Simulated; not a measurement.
**Sensitivity of the G0W0 gap of Te2Pt (1T monolayer)**

Aim: change settings of a G0W0 run on Te2Pt (1T monolayer) and see what moves.

Program: an electronic-structure code. Level of theory: G0W0 on PBE, plane waves, PAW; PAW set soft_1. Results are calculated unless marked as measured.

## 1. Set-up

The cell holds 3 atoms: 1 Pt and 2 Te. Its edges and angles: a = 4.027 Å, b = 4.027 Å, c = 28.700 Å, α = 90.0°, β = 90.0°, γ = 120.0°. Vacuum lies along c.

The structure was relaxed with PBE. The runs that relaxed it are not among those shown. Spin-orbit coupling is left out unless a step names it. The Coulomb interaction is cut off across the vacuum.

## 2. The base run: 6×6×1 mesh, 363 empty bands, screening to 54 eV, PAW set soft_1 files

G0W0 replaces the xc potential by the self-energy, built once from these orbitals. Only a window of levels is corrected, while the sums run over the empty bands that the input names. This step takes PAW set soft_1 files.

input.yaml reads:

```yaml
crystal:
  lattice:
    - [4.0267128038, 0.0, 0.0]
    - [-2.0133564019, 3.4872355818, 0.0]
    - [0.0, 0.0, 28.7]
  atoms:
    - { symbol: Pt, position: [0.0, 0.0, 0.5] }
    - { symbol: Te, position: [0.3333333333, 0.6666666667, 0.5483232634] }
    - { symbol: Te, position: [0.6666666667, 0.3333333333, 0.4516767366] }
  periodic: [true, true, false]
kpoints:
  mp_grid: { grid: [6, 6, 1] }
hamiltonian:
  xc: pbe
  pseudopotentials: { kind: paw, paw: { folder: soft_1 } }
scf:
  occupations: { method: fixed }
gw:
  n_empty_bands: 363
  ecut_chi: 54.0
  qp_bands: [v2, c2]
  qp_kpoints: band_edges
  screening: { model: contour_deformation }
```

On the command line:

```bash
dft run input.yaml --threads 4 --pin off --max-ram 17510MiB --backend cpu --events-out ev --progress --plain --runs-dir out
```

Numbers of over 12 decimals in the logs are rounded to 6 here.

The program printed:

```text
Engine: dft, aarch64-unknown-linux-gnu
Pseudopotentials: kind: paw
Pseudopotential: Pt, paw, valence charge 18, recommended cutoff 420 eV (normal), soft_1/Pt.paw
Pseudopotential: Te, paw, valence charge 16, recommended cutoff 420 eV (normal), soft_1/Te.paw
Functional definition: PBE
  parameter kappa = 0.804
  parameter beta = 0.066725
  exchange = pbe_x(kappa = kappa, mu = beta*pi^2/3)
  correlation = pbe_c(beta = beta)
Crystal: 3 atoms, lattice volume = 403.008 Å³
Basis set: ecut = 420 eV, 7907 PW (Γ)
Bands: 30, of which v1, the nominal top of the filled ones, is band 25 counted from 1 (24 counted from 0)
Symmetry: 12 space group operations
Space group: P-3m1 (ITA 164), of the structure as read, at distance tolerance 7.4e-5 Å
k-points: 7 of 36
Non-local potential: Pt, projectors of the file, l = 0: 3, l = 1: 2, l = 2: 2, l = 3: 1
Non-local potential: Te, projectors of the file, l = 0: 2, l = 1: 2, l = 2: 2, l = 3: 1
PAW form: soft (Blöchl's): semilocal exchange-correlation on the pseudo side does not see the compensation charge
PAW one-centre angular grid: Pt, 590 points (default); XC on 64 Gauss nodes
PAW one-centre angular grid: Te, 590 points (default); XC on 64 Gauss nodes
Initial density: superposition of atomic densities (neutral atoms: chi_scale 0, normalization atom)
Initial wavefunctions: pseudopotential atomic-orbital guess
Functional: x = pbe(κ = 0.804, μ = 0.219515), c = pbe(β = 0.066725)
SCF iter   1: F=—  HF=-26486.347989 eV  |F-HF|=—  |Δ(HF+E_count)|=         —  Δρ=2.51e-2  dr2=2.38e0  ethr=3.10e-3  ⟨swp⟩=7.1  Hψ=974  notcnv=0  defer=19
preconditioner: auto → Resta (q_TF=auto, 1.927 Å⁻¹)  ε∞=2.1  [insulator: Δε(μ)=1.335 eV  Ē_g=8.274 eV  n_scr=58 (ndim 8)  ℏωp=8.7 eV  f_vac=0.760  ε∞_Penn≈2.1  vacuum switching on, ρ_ref=5.0e-3 e/Å³]
SCF iter   2: F=—  HF=-26486.203436 eV  |F-HF|=—  |Δ(HF+E_count)|=   1.45e-1  Δρ=1.38e-2  dr2=1.72e0  ethr=3.10e-3  ⟨swp⟩=4.0  Hψ=546  notcnv=0  defer=21
SCF iter   3: F=—  HF=-26485.909879 eV  |F-HF|=—  |Δ(HF+E_count)|=   2.94e-1  Δρ=6.99e-3  dr2=1.03e-1  ethr=3.10e-3  ⟨swp⟩=2.7  Hψ=351  notcnv=0  defer=21
SCF iter   4: F=—  HF=-26485.894161 eV  |F-HF|=—  |Δ(HF+E_count)|=   1.57e-2  Δρ=9.95e-4  dr2=2.41e-3  ethr=2.07e-4  ⟨swp⟩=3.0  Hψ=376  notcnv=0  defer=21
SCF iter   5: F=—  HF=-26485.894544 eV  |F-HF|=—  |Δ(HF+E_count)|=   3.83e-4  Δρ=2.51e-4  dr2=2.11e-4  ethr=4.82e-6  ⟨swp⟩=4.0  Hψ=550  notcnv=0  defer=21
SCF iter   6: F=—  HF=-26485.894627 eV  |F-HF|=—  |Δ(HF+E_count)|=   8.23e-5  Δρ=5.21e-5  dr2=1.81e-5  ethr=4.22e-7  ⟨swp⟩=3.6  Hψ=405  notcnv=0  defer=21
SCF iter   7: F=—  HF=-26485.894634 eV  |F-HF|=—  |Δ(HF+E_count)|=   7.34e-6  Δρ=1.27e-5  dr2=7.02e-7  ethr=3.63e-8  ⟨swp⟩=3.1  Hψ=392  notcnv=0  defer=21
[...]
E_vpaw       = -1109.158501  (= ΣTr[D̂ρ^β])
  E_aug_tail   = 0.001249  (compensation charges beyond the density's cutoff)
  E_ewald      = 41310.317922
  E_smearing   = -0.000000  (= −TS)
  E_closure    = -0.000000  (closes the sum)
  Σ components = -26485.894635   (vs F -26485.894635, Δ=0.00e0)
--- Band table (eV; the first three rows and the last of 7) ---
  k-point 0: bands = [... 21 lower, -6.6656, -5.4081, -4.7953, -4.7953, -2.4642, -2.4642, -0.9808 (-0.9813°), -0.7018, ... 1 higher]
  k-point 1: bands = [... 21 lower, -7.1722, -5.5220, -5.0921, -5.0344, -3.7988, -2.7470, -0.3399, -0.1992, ... 1 higher]
  k-point 2: bands = [... 21 lower, -7.5762, -6.7051, -6.0544, -5.7007, -3.5847, -2.7855, -1.3649, 0.4397, ... 1 higher]
  k-point 6: bands = [... 21 lower, -7.8342, -7.2196, -6.4300, -6.4300, -3.6984, -3.6984, -0.3663, 1.8030, ... 1 higher]
  ° read free of the cell's end (the report's vacuum.weakly_bound_levels)
--- G₀W₀: contour deformation, 7 samples at zero and on the imaginary axis and 1 off it, 36 q-points, 363 empty bands' worth ---
  eigenvalues of the whole cell's RPA ε∞ on this k-mesh (on a slab, of 1 + 4πα/V) = 1.1838, 6.5499, 6.5499; static W/v taken at q = 0 is 0.364704
  bands read: the sum over 388 bands ends inside a degenerate multiplet in 1 slot, whose members it reads at an even weight; the widest, k=0: bands 388 to 389 (counted from 1) at 1/2 each
  gw.qp_kpoints: band_edges: 6 of 7 stored k-points solved, in 1 pass; an edge of the gap read off the rows below is read off those points alone
    valence top: of the k-points left out ik 3 came nearest to being solved in a further pass, in band 25 (counted from 1, as in the quasiparticle table): it holds the edge there only if its correction is more favourable than any solved in that band by at least 1.584 eV; those differ by 0.109 eV
    conduction bottom: of the k-points left out ik 3 came nearest to being solved in a further pass, in band 26 (counted from 1, as in the quasiparticle table): it holds the edge there only if its correction is more favourable than any solved in that band by at least 0.651 eV; those differ by 0.098 eV
    ik  band        ε_KS         Σx   Σc(E_QP)       V_xc       Z   E_QP_lin       E_QP  E_QP is
     0    24     -4.7953   -15.9991     0.8742   -15.0287  0.6988    -4.8920    -4.8915  root
     0    25     -4.7953   -15.9991     0.8742   -15.0287  0.6988    -4.8920    -4.8915  root
     0    26     -2.4642   -15.9758    -2.7824   -19.2773  0.6549    -1.9297    -1.9451  root
     0    27     -2.4642   -15.9758    -2.7824   -19.2773  0.6549    -1.9297    -1.9451  root
     1    24     -5.0921   -17.6101     1.3543   -16.1456  0.6962    -5.2029    -5.2022  root
     1    25     -5.0344   -14.4158     1.0077   -13.2033  0.6868    -5.2418    -5.2392  root
     1    26     -3.7988   -15.0152    -2.2825   -17.7537  0.7002    -3.3292    -3.3428  root
     1    27     -2.7470   -14.9335    -2.8806   -18.3098  0.6724    -2.2256    -2.2512  root
[...]
6    24     -6.4300   -23.4845     3.2751   -20.0871  0.6523    -6.5532    -6.5523  root
     6    25     -6.4300   -23.4845     3.2751   -20.0871  0.6523    -6.5532    -6.5523  root
     6    26     -3.6984   -14.0302    -2.6657   -17.1345  0.6890    -3.2461    -3.2598  root
     6    27     -3.6984   -14.0302    -2.6657   -17.1345  0.6890    -3.2461    -3.2598  root
[key lines of the parts left out:]
SCF converged after 8 iterations
Free energy (F): -26485.894635 eV
Fermi energy:    -4.795348 eV
```

Run time: 2.4 min. Hardware: 4 threads of Arm Neoverse V1, shared host; peak memory 2.4 GiB; 9.1 min of CPU time.

In the SCF lines HF is the Harris–Foulkes energy and dr2 the Hartree energy of the density residual, in eV; the loop may stop once dr2 is under the threshold and the program's other checks hold. Hψ counts applications of the Hamiltonian.

This step gave:

| Item | Value |
| --- | --- |
| bands summed | 388 |
| plane waves in the screening matrix | 389 |
| q-points in the mesh | 36 |
| G0W0 gap on the mesh | 1.549 eV |
| k of the valence top | 0, 0, 0 |
| k of the conduction bottom | 0, 0.1667, 0 |
| starting gap on the mesh | 0.9965 eV |
| Z at the valence top | 0.6988 |
| Z at the conduction bottom | 0.7002 |
| least direct G0W0 gap on the computed points | 1.859 eV |

The gap on the mesh goes from 1.00 eV to 1.55 eV, a correction of +0.55 eV. Between the two edge states, bare exchange in place of the xc potential would open the gap by 3.71 eV, and correlation takes back 3.16 eV.

## 3. Variant: frequency model

input.yaml, as its differences from that of step 2:

```diff
@@ -22,2 +22,2 @@
   qp_kpoints: band_edges
-  screening: { model: contour_deformation }
+  screening: { model: godby_needs }
```

The program printed:

```text
[...]
Crystal: 3 atoms, lattice volume = 403.008 Å³
Basis set: ecut = 420 eV, 7907 PW (Γ)
Bands: 30, of which v1, the nominal top of the filled ones, is band 25 counted from 1 (24 counted from 0)
[... 1 set-up line as in the run before ...]
[...]
k-points: 7 of 36
[...]
SCF iter   1: F=—  HF=-26486.347989 eV  |F-HF|=—  |Δ(HF+E_count)|=         —  Δρ=2.51e-2  dr2=2.38e0  ethr=3.10e-3  ⟨swp⟩=7.1  Hψ=974  notcnv=0  defer=19
[...]
SCF iter   8: F=-26485.894635 eV  HF=-26485.894635 eV  |F-HF|=2.80e-8  |Δ(HF+E_count)|=   1.18e-6  Δρ=3.60e-6  dr2=7.06e-8  ethr=2.00e-10  ⟨swp⟩=22.1  Hψ=1409  notcnv=0
SCF 1 converged in 8 iterations: F = -26485.894635 eV  dr2 = 7.06e-8
[...]
NSCF: frozen V_eff on 7 k-points
G₀W₀ screening: q 1/7
[... further progress lines ...]
SCF converged after 8 iterations
Free energy (F): -26485.894635 eV
[...]
Internal energy: -26485.894635 eV  (E = F + TS)
E sigma→0 (E₀):  -26485.894635 eV
Fermi energy:    -4.795348 eV
[...]
--- Band table (eV; the first three rows and the last of 7) ---
  k-point 0: bands = [... 21 lower, -6.6656, -5.4081, -4.7953, -4.7953, -2.4642, -2.4642, -0.9808 (-0.9813°), -0.7018, ... 1 higher]
  k-point 1: bands = [... 21 lower, -7.1722, -5.5220, -5.0921, -5.0344, -3.7988, -2.7470, -0.3399, -0.1992, ... 1 higher]
  k-point 2: bands = [... 21 lower, -7.5762, -6.7051, -6.0544, -5.7007, -3.5847, -2.7855, -1.3649, 0.4397, ... 1 higher]
  k-point 6: bands = [... 21 lower, -7.8342, -7.2196, -6.4300, -6.4300, -3.6984, -3.6984, -0.3663, 1.8030, ... 1 higher]
  ° read free of the cell's end (the report's vacuum.weakly_bound_levels)
--- G₀W₀: ω_p = 34.0026 eV, 36 q-points, 363 empty bands' worth ---
[...]
GN-PPA: 2370132/4803727 pairs with Re ω̃² < 0 across q-mesh
[...]
0    24     -4.7953   -15.9991     0.8254   -15.0287  0.7831    -4.9405    -4.9403  root
     0    25     -4.7953   -15.9991     0.8254   -15.0287  0.7831    -4.9405    -4.9403  root
     0    26     -2.4642   -15.9758    -2.6056   -19.2773  0.7742    -1.7688    -1.7683  root
     0    27     -2.4642   -15.9758    -2.6056   -19.2773  0.7742    -1.7688    -1.7683  root
     1    24     -5.0921   -17.6101     1.3080   -16.1456  0.7819    -5.2487    -5.2485  root
     1    25     -5.0344   -14.4158     0.9175   -13.2033  0.7847    -5.3301    -5.3294  root
     1    26     -3.7988   -15.0152    -2.2285   -17.7537  0.7844    -3.2869    -3.2888  root
     1    27     -2.7470   -14.9335    -2.7363   -18.3098  0.7768    -2.1023    -2.1069  root
[...]
6    24     -6.4300   -23.4845     3.2180   -20.0871  0.7685    -6.6098    -6.6094  root
     6    25     -6.4300   -23.4845     3.2180   -20.0871  0.7685    -6.6098    -6.6094  root
     6    26     -3.6984   -14.0302    -2.6096   -17.1345  0.7812    -3.2016    -3.2036  root
     6    27     -3.6984   -14.0302    -2.6096   -17.1345  0.7812    -3.2016    -3.2036  root
```

The job ended after 2.1 min (4 threads; peak memory 2.4 GiB; 8.1 min of CPU time).

The G0W0 gap on the mesh is 1.652 eV.

Against the base:

```tsv
setting	base	variant
frequency model	contour deformation	plasmon pole
```

```tsv
quantity	variant	base
starting gap on the mesh	0.997	0.997
G0W0 gap on the mesh	1.652	1.549
least direct G0W0 gap on the computed points	1.960	1.859
Z at the valence top	0.783	0.699
Z at the conduction bottom	0.784	0.700
```

## 4. Outcome

```
base            : 1.55 eV, 2.4 min
frequency model : 1.65 eV, 2.1 min
```

Frequency model: the gap moves by +0.10 eV. All runs here use a coarse mesh and modest cutoffs; they test settings and are not final values. The mesh in the plane is coarse for a sheet; gap and any exciton binding can still move on denser ones. The runs have no spin polarisation. For a closed low-spin shell that is the natural state; where a d or f shell is open it is a constraint, and the gap is then not the crystal's own. With d states at the gap, one-shot GW leans hard on its start. The many-body steps are scalar-relativistic: spin-orbit coupling is not in them.

[Paths, hosts, dates, memory and timing lines, banners, echoed tables and standing remarks are left out of the program output.]

[Logs are printed without paths, hosts, clocks, repeated set-up lines and the standing remarks that a program may print on its own settings, such as how far it seeks lower states.]

[Runs of the session that timed out or met a known fault of the program may be left out.]

[Cells called generated may have been cut or substituted from an entry of the Crystallography Open Database or the Materials Project.]

[Hosts, paths, dates, database ids (printed as entryN), source tags and the programs' standing remarks are cut or masked in the printed files.]
